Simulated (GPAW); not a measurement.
### Ballistic transport through a carbon nanotube (4, 4); a C-C pair replaced by B-B, cheap and dear

The cell holds 192 atoms: 190 C and 2 B. Cell: a = 13.424 Å, b = 13.424 Å, c = 29.514 Å, α = 90.0°, β = 90.0°, γ = 90.0°. Regions: left lead, 80 atoms (80 C); channel, 32 atoms (30 C and 2 B); right lead, 80 atoms (80 C). Vacuum lies along a and b. The structure is stacked along c, and the current runs across the ab planes.

```
method                                             : GPAW LCAO, PAW setups; Landauer transmission from Green's functions with principal layers (ASE), zero bias (and 1 further level or step)
program                                            : GPAW 26.7.0
settings of one run                                : szp(dzp) basis, PBE, grid spacing 0.2 Å, smearing width 0.1 eV, energies (-2, 2, 0.05) eV, broadening 0.0001 eV, 1×1×3 SCF mesh, 15 k-points along the leads, period 7.37854 Å, temperature 300 K, bias (0.1, 0.2, 0.5, 1, 1.5, 2) V, repeats 2
cost                                               : 4 runs, 60 min in all on 1 thread of Intel Xeon Platinum 8559C (Emerald Rapids), shared host (the runs of this entry)
notes                                              : The geometry was built from estimated bond lengths and not relaxed, so the numbers describe this model structure. The currents use the zero-bias T(E) throughout, which holds only while the bias is small against the distance to the nearest feature.
conductance                                        : 1.50 G₀
transmission at the Fermi level, mean of the spins : 1.51
thermopower                                        : -6.12 μV/K
```

In the szp basis the junction conducts 1.50 G₀ at 300 K, with T = 1.51 a spin at the Fermi level; the sz basis reaches that conductance within 10 %. At the Fermi level two eigenchannels carry the current (0.87 and 0.63).

[Logs are printed without paths, hosts, clocks, repeated set-up lines and the standing remarks that a program may print on its own settings, such as how far it seeks lower states.]

[Hosts, paths, dates, database ids (printed as entryN), source tags and the programs' standing remarks are cut or masked in the printed files.]
